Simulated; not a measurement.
# 2H-WSTe monolayer in a perpendicular field

Aim: how the 2H-WSTe monolayer screens a field along its normal, and what the field does to its bands. A positive field points along +c.

Method: plane-wave DFT, PBE-D3(BJ), built-in PAW (set soft_1); PAW set soft_1.

### Step 1. The structure

The cell holds 3 atoms: 1 Te, 1 W and 1 S. Its edges and angles: a = 3.365 Å, b = 3.365 Å, c = 38.414 Å, α = 90.0°, β = 90.0°, γ = 120.0°. Vacuum lies along c.

### Step 2. Relaxing the slab

The starting cell is a guess, so the in-plane lattice and the atoms are relaxed first, with the slab cut off from its images along the normal.

The input, input.yaml:

```yaml
crystal:
  lattice:
    - [3.365, 0.0, 0.0]
    - [-1.6825, 2.9141754837, 0.0]
    - [0.0, 0.0, 38.4136501903]
  atoms:
    - { symbol: Te, position: [0.3333333333, 0.6666666667, 0.4516623626] }
    - { symbol: W, position: [0.0, 0.0, 0.5062296511] }
    - { symbol: S, position: [0.3333333333, 0.6666666667, 0.5483376374] }
  periodic: [true, true, false]
kpoints:
  mp_grid: { grid: [12, 12, 1] }
hamiltonian:
  xc: pbe
  dispersion: d3bj
  pseudopotentials: { kind: paw, paw: { folder: soft_1 } }
scf:
  occupations: { method: fermi_dirac, width: 0.05 }
  convergence: { dr2_threshold: 1.0e-09 }
relax:
  f_tol: 0.004
  max_steps: 90
  cell: {}
output:
  write_potential: true
  write_density: true
  volumetric_format: npy
```

Launch:

```console
dft run input.yaml --threads 2 --pin off --max-ram 3072MiB --backend cpu --events-out ev --progress --plain --runs-dir out
```

Numbers of over 12 decimals in the logs are rounded to 6 here.

The program printed:

```text
Warning: relax.cell: scf.convergence.dr2_threshold = 1e-9 eV is looser than the 1.59519992445e-10 eV advised for a relaxation that steers and ends on the stress (1e-10 eV for each atom of the cell: 3, times the square of relax.cell.stress_2d_tol = 0.05 N/m over 13.7 Å (the atoms' height at the walk's start and 5 Å past either face), 3.646e-2 GPa, over a crystal's default 0.05). What an SCF threshold leaves in a stress goes as its square root, and in the free energy as the threshold itself, and one threshold admits the most on a small cell: [figures from the program's tests cut] Set scf.convergence.dr2_threshold to 1.59519992445e-10 eV or tighter. [rest of the remark cut]
Engine: dft, aarch64-unknown-linux-gnu
Pseudopotentials: kind: paw
Pseudopotential: Te, paw, valence charge 16, recommended cutoff 420 eV (normal), soft_1/Te.paw
Pseudopotential: W, paw, valence charge 14, recommended cutoff 420 eV (normal), soft_1/W.paw
Pseudopotential: S, paw, valence charge 6, recommended cutoff 420 eV (normal), soft_1/S.paw
Functional definition: PBE
  parameter kappa = 0.804
  parameter beta = 0.066725
  exchange = pbe_x(kappa = kappa, mu = beta*pi^2/3)
  correlation = pbe_c(beta = beta)
Crystal: 3 atoms, lattice volume = 376.692 Å³
Basis set: ecut = 420 eV, 7413 PW (Γ), exchange–correlation on 48×48×540 points (8 copies of the dense FFT grid, shifted against one another)
Bands: 22, of which v1, the nominal top of the filled ones, is band 18 counted from 1 (17 counted from 0)
Symmetry: 6 space group operations
Space group: P3m1 (ITA 156), of the structure as read, at distance tolerance 7.2e-5 Å
k-points: 19 of 144 (time reversal used)
Non-local potential: Te, projectors of the file, l = 0: 2, l = 1: 2, l = 2: 2, l = 3: 1
Non-local potential: W, projectors of the file, l = 0: 3, l = 1: 2, l = 2: 2, l = 3: 1
Non-local potential: S, projectors of the file, l = 0: 2, l = 1: 2, l = 2: 1
PAW form: soft (Blöchl's): semilocal exchange-correlation on the pseudo side does not see the compensation charge
PAW one-centre angular grid: Te, 590 points (default); XC on 64 Gauss nodes
PAW one-centre angular grid: W, 590 points (default); XC on 64 Gauss nodes
PAW one-centre angular grid: S, 110 points (default); XC on 64 Gauss nodes
Initial density: superposition of atomic densities (neutral atoms: chi_scale 0, normalization atom)
Initial wavefunctions: pseudopotential atomic-orbital guess
Functional: x = pbe(κ = 0.804, μ = 0.219515), c = pbe(β = 0.066725)
SCF iter   1: F=—  HF=-18270.299144 eV  |F-HF|=—  |Δ(HF+E_count)|=         —  Δρ=1.49e-2  dr2=3.93e0  ethr=3.10e-3  ⟨swp⟩=18.5  Hψ=3908  notcnv=0
preconditioner: auto → Resta (q_TF=auto, 1.845 Å⁻¹)  ε∞=2.2  [insulator: Δε(μ)=1.380 eV  Ē_g=7.564 eV  σ=0.050 eV  W_gap=1.00  n_scr=22 (ndim 8)  ℏωp=8.1 eV  f_vac=0.791  D(μ)=0.00/eV (n_scr^D=0)  ε∞_Penn≈2.2  vacuum switching on, ρ_ref=4.1e-3 e/Å³]
SCF iter   2: F=—  HF=-18271.076877 eV  |F-HF|=—  |Δ(HF+E_count)|=   7.78e-1  Δρ=1.73e-2  dr2=1.86e1  ethr=3.10e-3  ⟨swp⟩=6.6  Hψ=1385  notcnv=0  recentre
preconditioner: auto → LDOS  [insulator: Δε(μ)=0.301 eV  Ē_g=7.277 eV  σ=0.050 eV  W_gap=0.90  n_scr=22 (ndim 8)  ℏωp=8.1 eV  f_vac=0.791  D(μ)=0.36/eV (n_scr^D=4)  ε∞_Penn≈2.2  β→1.0]
SCF iter   3: F=—  HF=-18270.000674 eV  |F-HF|=—  |Δ(HF+E_count)|=    1.08e0  Δρ=1.00e-2  dr2=1.97e0  ethr=3.10e-3  ⟨swp⟩=6.3  Hψ=1231  notcnv=0
SCF iter   4: F=—  HF=-18269.790960 eV  |F-HF|=—  |Δ(HF+E_count)|=   2.10e-1  Δρ=2.76e-3  dr2=3.40e-2  ethr=3.10e-3  ⟨swp⟩=3.7  Hψ=769  notcnv=0
SCF iter   5: F=—  HF=-18269.798292 eV  |F-HF|=—  |Δ(HF+E_count)|=   7.33e-3  Δρ=1.62e-3  dr2=2.22e-2  ethr=9.44e-5  ⟨swp⟩=3.1  Hψ=1058  notcnv=0
SCF iter   6: F=—  HF=-18269.795179 eV  |F-HF|=—  |Δ(HF+E_count)|=   3.11e-3  Δρ=5.88e-4  dr2=3.41e-3  ethr=6.18e-5  ⟨swp⟩=2.8  Hψ=669  notcnv=0
SCF iter   7: F=—  HF=-18269.794463 eV  |F-HF|=—  |Δ(HF+E_count)|=   7.16e-4  Δρ=1.63e-4  dr2=1.15e-4  ethr=9.48e-6  ⟨swp⟩=3.3  Hψ=930  notcnv=0
SCF iter   8: F=—  HF=-18269.794453 eV  |F-HF|=—  |Δ(HF+E_count)|=   9.71e-6  Δρ=5.58e-5  dr2=7.36e-6  ethr=3.19e-7  ⟨swp⟩=3.6  Hψ=852  notcnv=0
SCF iter   9: F=—  HF=-18269.794464 eV  |F-HF|=—  |Δ(HF+E_count)|=   1.03e-5  Δρ=1.92e-5  dr2=8.95e-7  ethr=2.04e-8  ⟨swp⟩=3.4  Hψ=862  notcnv=0
SCF iter  10: F=—  HF=-18269.794391 eV  |F-HF|=—  |Δ(HF+E_count)|=   7.28e-5  Δρ=4.60e-6  dr2=1.58e-7  ethr=2.49e-9  ⟨swp⟩=3.8  Hψ=954  notcnv=0
SCF iter  11: F=—  HF=-18269.794391 eV  |F-HF|=—  |Δ(HF+E_count)|=   5.22e-8  Δρ=1.07e-6  dr2=1.07e-8  ethr=4.39e-10  ⟨swp⟩=3.1  Hψ=692  notcnv=0
SCF iter  12: F=—  HF=-18269.794391 eV  |F-HF|=—  |Δ(HF+E_count)|=   5.92e-9  Δρ=4.27e-7  dr2=3.12e-9  ethr=2.98e-11  ⟨swp⟩=3.5  Hψ=853  notcnv=0
SCF iter  13: F=-18269.794391 eV  HF=-18269.794391 eV  |F-HF|=6.88e-10  |Δ(HF+E_count)|=   1.37e-9  Δρ=1.35e-7  dr2=4.50e-11  ethr=2.78e-12  ⟨swp⟩=12.9  Hψ=3396  notcnv=0
SCF 1 converged in 13 iterations: F = -18269.794391 eV  dr2 = 4.50e-11
  greatest PAW one-centre occupation: 0.999 electrons in one spin orbital (limit 2), on the W atom at site 1 (counted from 0), in its partial waves of l = 0
relax step   1: F+E_penalty+E_count = -18269.79439076 eV  Δ(F+E_penalty+E_count) = +0.000e0 eV  max|allowed force component| = 2.163e0 eV/Å  Δτ_max = 0.0000 Å  P = -5.906 N/m  Ω = 376.692 Å³  fix = [c, alpha, beta]  reactions: c +0.000 N/m  (13 SCF iters, accepted)
Crystal: 3 atoms, lattice volume = 372.984 Å³
Basis set: ecut = 420 eV, 7353 PW (Γ), exchange–correlation on 48×48×540 points (8 copies of the dense FFT grid, shifted against one another)
Initial density: handed on by an earlier stage of this run
Initial wavefunctions: those handed on with the density
iter 1 solved again at ethr=7.13e-4 eV; its pass at ethr=3.10e-3 eV (dr2=2.57e-1 eV) is discarded
SCF iter   1: F=—  HF=-18270.216972 eV  |F-HF|=—  |Δ(HF+E_count)|=         —  Δρ=6.16e-3  dr2=2.61e-1  ethr=7.13e-4  ⟨swp⟩=2.0  Hψ=4048  notcnv=0
preconditioner: auto → Resta (q_TF=auto, 1.848 Å⁻¹)  ε∞=2.1  [insulator: Δε(μ)=1.253 eV  Ē_g=7.857 eV  σ=0.050 eV  W_gap=1.00  n_scr=22 (ndim 8)  ℏωp=8.2 eV  f_vac=0.806  D(μ)=0.00/eV (n_scr^D=0)  ε∞_Penn≈2.1  vacuum switching on, ρ_ref=4.5e-3 e/Å³]
SCF iter   2: F=—  HF=-18270.214288 eV  |F-HF|=—  |Δ(HF+E_count)|=   2.68e-3  Δρ=4.46e-3  dr2=3.17e-1  ethr=7.13e-4  ⟨swp⟩=4.6  Hψ=936  notcnv=0
SCF iter   3: F=—  HF=-18270.175975 eV  |F-HF|=—  |Δ(HF+E_count)|=   3.83e-2  Δρ=2.13e-3  dr2=3.11e-2  ethr=7.13e-4  ⟨swp⟩=3.5  Hψ=761  notcnv=0
SCF iter   4: F=—  HF=-18270.177496 eV  |F-HF|=—  |Δ(HF+E_count)|=   1.52e-3  Δρ=1.38e-3  dr2=3.65e-2  ethr=8.63e-5  ⟨swp⟩=3.8  Hψ=818  notcnv=0
[...]
Crystal: 3 atoms, lattice volume = 369.534 Å³
Basis set: ecut = 420 eV, 7317 PW (Γ), exchange–correlation on 48×48×540 points (8 copies of the dense FFT grid, shifted against one another)
iter 1 solved again at ethr=1.84e-5 eV; its pass at ethr=3.10e-3 eV (dr2=6.62e-3 eV) is discarded
SCF iter   1: F=—  HF=-18270.193274 eV  |F-HF|=—  |Δ(HF+E_count)|=         —  Δρ=1.13e-3  dr2=6.49e-3  ethr=1.84e-5  ⟨swp⟩=3.2  Hψ=3984  notcnv=0
preconditioner: auto → Resta (q_TF=auto, 1.851 Å⁻¹)  ε∞=2.1  [insulator: Δε(μ)=1.373 eV  Ē_g=7.911 eV  σ=0.050 eV  W_gap=1.00  n_scr=22 (ndim 8)  ℏωp=8.2 eV  f_vac=0.802  D(μ)=0.00/eV (n_scr^D=0)  ε∞_Penn≈2.1  vacuum switching on, ρ_ref=4.5e-3 e/Å³]
SCF iter   2: F=—  HF=-18270.193055 eV  |F-HF|=—  |Δ(HF+E_count)|=   2.19e-4  Δρ=6.68e-4  dr2=9.38e-3  ethr=1.80e-5  ⟨swp⟩=2.7  Hψ=730  notcnv=0
SCF iter   3: F=—  HF=-18270.192457 eV  |F-HF|=—  |Δ(HF+E_count)|=   5.98e-4  Δρ=4.27e-4  dr2=3.38e-3  ethr=1.80e-5  ⟨swp⟩=2.8  Hψ=634  notcnv=0
SCF iter   4: F=—  HF=-18270.192259 eV  |F-HF|=—  |Δ(HF+E_count)|=   1.98e-4  Δρ=3.12e-4  dr2=6.83e-4  ethr=9.38e-6  ⟨swp⟩=2.6  Hψ=560  notcnv=0
SCF iter   5: F=—  HF=-18270.192183 eV  |F-HF|=—  |Δ(HF+E_count)|=   7.64e-5  Δρ=1.15e-4  dr2=7.57e-5  ethr=1.90e-6  ⟨swp⟩=2.7  Hψ=614  notcnv=0
SCF iter   6: F=—  HF=-18270.192189 eV  |F-HF|=—  |Δ(HF+E_count)|=   6.34e-6  Δρ=2.90e-5  dr2=8.08e-6  ethr=2.10e-7  ⟨swp⟩=3.2  Hψ=781  notcnv=0
SCF iter   7: F=—  HF=-18270.192184 eV  |F-HF|=—  |Δ(HF+E_count)|=   4.73e-6  Δρ=6.72e-6  dr2=1.29e-7  ethr=2.25e-8  ⟨swp⟩=3.4  Hψ=733  notcnv=0
SCF iter   8: F=—  HF=-18270.192113 eV  |F-HF|=—  |Δ(HF+E_count)|=   7.14e-5  Δρ=1.51e-6  dr2=1.66e-8  ethr=3.59e-10  ⟨swp⟩=3.8  Hψ=959  notcnv=0
SCF iter   9: F=-18270.192113 eV  HF=-18270.192113 eV  |F-HF|=1.67e-10  |Δ(HF+E_count)|=   1.52e-9  Δρ=2.96e-7  dr2=7.16e-10  ethr=2.78e-12  ⟨swp⟩=12.7  Hψ=4182  notcnv=0
SCF 3 converged in 9 iterations: F = -18270.192113 eV  dr2 = 7.16e-10
relax step   3: F+E_penalty+E_count = -18270.19211290 eV  Δ(F+E_penalty+E_count) = -1.801e-2 eV  max|allowed force component| = 1.128e-1 eV/Å  Δτ_max = 0.0396 Å  P = -0.373 N/m  Ω = 369.534 Å³  energy of the carried Pulay correction = +2.845e-4 eV  fix = [c, alpha, beta]  reactions: c +0.000 N/m  (9 SCF iters, accepted)
[...]
relax step   4: F+E_penalty+E_count = -18270.19297603 eV  Δ(F+E_penalty+E_count) = -8.631e-4 eV  max|allowed force component| = 1.109e-2 eV/Å  Δτ_max = 0.0056 Å  P = +0.020 N/m  Ω = 368.768 Å³  energy of the carried Pulay correction = +3.153e-4 eV  fix = [c, alpha, beta]  reactions: c +0.000 N/m  (8 SCF iters, accepted)
[...]
relax step   5: F+E_penalty+E_count = -18270.19297592 eV  Δ(F+E_penalty+E_count) = +1.147e-7 eV  max|allowed force component| = 3.017e-4 eV/Å  Δτ_max = 0.0003 Å  P = -0.001 N/m  Ω = 368.866 Å³  energy of the carried Pulay correction = +3.114e-4 eV  fix = [c, alpha, beta]  reactions: c -0.000 N/m  (6 SCF iters, accepted)
Initial wavefunctions: pseudopotential atomic-orbital guess (no wavefunctions were taken with the density)
iter 1 solved again at ethr=2.33e-7 eV; its pass at ethr=3.10e-3 eV (dr2=8.39e-5 eV) is discarded
SCF iter   1: F=—  HF=-18270.192692 eV  |F-HF|=—  |Δ(HF+E_count)|=         —  Δρ=1.30e-5  dr2=1.12e-7  ethr=2.33e-7  ⟨swp⟩=6.7  Hψ=5888  notcnv=0
preconditioner: auto → Resta (q_TF=auto, 1.851 Å⁻¹)  ε∞=2.1  [insulator: Δε(μ)=1.368 eV  Ē_g=7.928 eV  σ=0.050 eV  W_gap=1.00  n_scr=22 (ndim 8)  ℏωp=8.2 eV  f_vac=0.803  D(μ)=0.00/eV (n_scr^D=0)  ε∞_Penn≈2.1  vacuum switching on, ρ_ref=4.6e-3 e/Å³]
SCF iter   2: F=—  HF=-18270.192628 eV  |F-HF|=—  |Δ(HF+E_count)|=   6.33e-5  Δρ=6.38e-6  dr2=4.46e-8  ethr=3.10e-10  ⟨swp⟩=4.6  Hψ=1271  notcnv=0
SCF iter   3: F=—  HF=-18270.192628 eV  |F-HF|=—  |Δ(HF+E_count)|=   3.77e-8  Δρ=3.33e-6  dr2=1.31e-7  ethr=1.24e-10  ⟨swp⟩=3.5  Hψ=832  notcnv=0  recentre
SCF iter   4: F=—  HF=-18270.192628 eV  |F-HF|=—  |Δ(HF+E_count)|=   5.06e-9  Δρ=1.14e-6  dr2=1.99e-8  ethr=1.24e-10  ⟨swp⟩=2.8  Hψ=606  notcnv=0
SCF iter   5: F=—  HF=-18270.192628 eV  |F-HF|=—  |Δ(HF+E_count)|=  6.66e-10  Δρ=5.95e-7  dr2=1.38e-9  ethr=5.54e-11  ⟨swp⟩=2.5  Hψ=579  notcnv=0
SCF iter   6: F=-18270.192628 eV  HF=-18270.192628 eV  |F-HF|=1.96e-10  |Δ(HF+E_count)|=  2.55e-10  Δρ=2.63e-7  dr2=7.79e-11  ethr=2.78e-12  ⟨swp⟩=17.3  Hψ=3650  notcnv=0
SCF 6 converged in 6 iterations: F = -18270.192628 eV  dr2 = 7.79e-11
relax step   6: F+E_penalty+E_count = -18270.19262824 eV  Δ(F+E_penalty+E_count) = +3.477e-4 eV  max|allowed force component| = 3.597e-4 eV/Å  Δτ_max = 0.0000 Å  P = +0.002 N/m  Ω = 368.866 Å³  fix = [c, alpha, beta]  reactions: c +0.000 N/m  stress off target by 2.44e-3 N/m on what of the cell is left free  SCF on the basis re-selected at this cell (its energy is not comparable with the rows above)  (6 SCF iters)
basis re-selected at this cell: Δ(F+E_penalty+E_count) = +3.477e-4 eV, ΔP = +0.003 N/m vs the last step (what re-selecting the basis moved, of the pressure what is left beyond the Pulay correction that the steps carried, after the strain that the cell walked since its last selection, with what the two solves' SCF thresholds leave and, on support functions, any second-order correction that the steps lacked; it is no m [...]
SCF converged after 6 iterations
Free energy (F): -18270.192628 eV
Harris-Foulkes:  -18270.192628 eV  (|F-HF|=1.96e-10)
Internal energy: -18270.192628 eV  (E = F + TS)
E sigma→0 (E₀):  -18270.192628 eV
Entropy (-TS):   -0.000000 eV (-0.000 meV/atom)
Fermi energy:    -4.383476 eV
--- Per-component energies (eV) ---
  E_band       = -1018.663660
  E_kinetic    = 701.035846
  E_local      = -100207.890406  (includes V_loc(G=0)·N_el)
  E_nonlocal   = 76.086261
  E_hartree    = 49698.790045
  E_xc         = -479.079364
  E_vxc        = -416.132755  (∫ρ·V_xc dr)
  E_paw        = -13858.462851  (= ΣΔE_a)
  E_vpaw       = -569.343160  (= ΣTr[D̂ρ^β])
  E_aug_tail   = 0.000235  (compensation charges beyond the density's cutoff)
  E_ewald      = 45800.379820
  E_disp       = -1.052213  (pairwise vdW)
  E_smearing   = -0.000000  (= −TS)
  E_closure    = -0.000000  (closes the sum)
  Σ components = -18270.192628   (vs F -18270.192628, Δ=0.00e0)
--- Forces (eV/Å), atoms counted from 1 ---
  atom   1  Te    -0.00000000    -0.00000000    -0.00001565
  atom   2  W      0.00000000     0.00000000    -0.00034535
  atom   3  S      0.00000000     0.00000000     0.00035911
  max |Σ_I F_I| component: 1.89e-6 eV/Å
--- 2D stress c σ (N/m, compression-positive) ---
        0.002441       0.000000       0.000000
        0.000000       0.002441      -0.000000
        0.000000      -0.000000       0.000000
  P = ½ c Tr σ = 0.0024 N/m
--- Band table (eV; the first three rows and the last of 19) ---
  k-point 0: bands = [... 14 lower, -7.8079, -5.8811, -5.8811, -5.0392, -2.2760, -2.2760, -1.4381, -1.2346]
  k-point 1: bands = [... 14 lower, -7.6367, -6.0954, -5.9812, -5.0721, -2.4032, -2.2042, -1.9009, -1.3480]
  k-point 2: bands = [... 14 lower, -7.7326, -6.6060, -6.1375, -5.3093, -2.9630, -2.3197, -2.2923, -1.3454]
  k-point 18: bands = [... 14 lower, -8.6854, -8.5132, -7.2457, -5.2941, -3.6235, -2.5835, -1.6415, -0.3222]
  the weakly bound empty levels are not read free of the cell's end (no_gap_told)
--- Relaxed structure (5 steps of the walk, 5 accepted, 1 SCFs on fresh bases) ---
  F+E_penalty+E_count = -18270.19262824 eV   max|allowed force component| = 3.597e-4 eV/Å   (the final SCF, on the basis selected at the relaxed cell)
  cell:  # Å, volume = 368.8656 Å³
    - [3.329860, 0.0, 0]
    - [-1.664930, 2.883743, 0]
    - [0, 0, 38.4136501903]
  atoms:
    - { symbol: Te, position: [0.333333, 0.666667, 0.455869] }
    - { symbol: W, position: [0, -3.700743415524894e-17, 0.505816] }
    - { symbol: S, position: [0.333333, 0.666667, 0.544544] }
```

The job ended after 43 s (2 threads of Arm Neoverse V2, shared host; peak memory 0.64 GiB; 84 s of CPU time).

Step by step:

```csv
step,energy less that of the first step (eV),largest force component (eV/Å),volume (Å³)
1,0.0000,2.1628,376.69
2,-0.3797,0.8002,372.98
3,-0.3977,0.1128,369.53
4,-0.3986,0.0111,368.77
5,-0.3986,0.0003,368.87
6*,-0.3982,0.0004,368.87
```

Relaxation steps marked * repeat the geometry before them on a plane-wave basis chosen anew for their cell, so energy and pressure can jump there.

The run keeps the 6 symmetry operations that it works with, so distortions that break them were not tested.

```csv
cell as run,before,after,change
a (Å),3.365,3.330,-1.0 %
b (Å),3.365,3.330,-1.0 %
```

The atoms that moved most (Å, along periodic axes as changes of fractional coordinates times the final cell, across vacuum about the mean position):

```csv
atom,dx,dy,dz,length
Te1,0.000,0.000,0.162,0.162
S3,0.000,0.000,-0.146,0.146
W2,0.000,0.000,-0.016,0.016
```

Final coordinates:

```
Te W S
1.0
     3.32986    0.00000    0.00000
    -1.66493    2.88374    0.00000
     0.00000    0.00000   38.41365
Te W S
1 1 1
Direct
  0.33333 0.66667 0.45587
  0.00000 0.00000 0.50582
  0.33333 0.66667 0.54454
```

The lattice constant a goes from 3.365 to 3.330 Å.

(Continued in part 2 of 2.)

[Logs are printed without paths, hosts, clocks, repeated set-up lines and the standing remarks that a program may print on its own settings, such as how far it seeks lower states.]

[Hosts, paths, dates, database ids (printed as entryN), source tags and the programs' standing remarks are cut or masked in the printed files.]

[Maps of the electrostatic potential energy from the program leave out the sawtooth potential of an applied field or a dipole correction, so their vacuum need not be flat; planar profiles and work functions include it.]
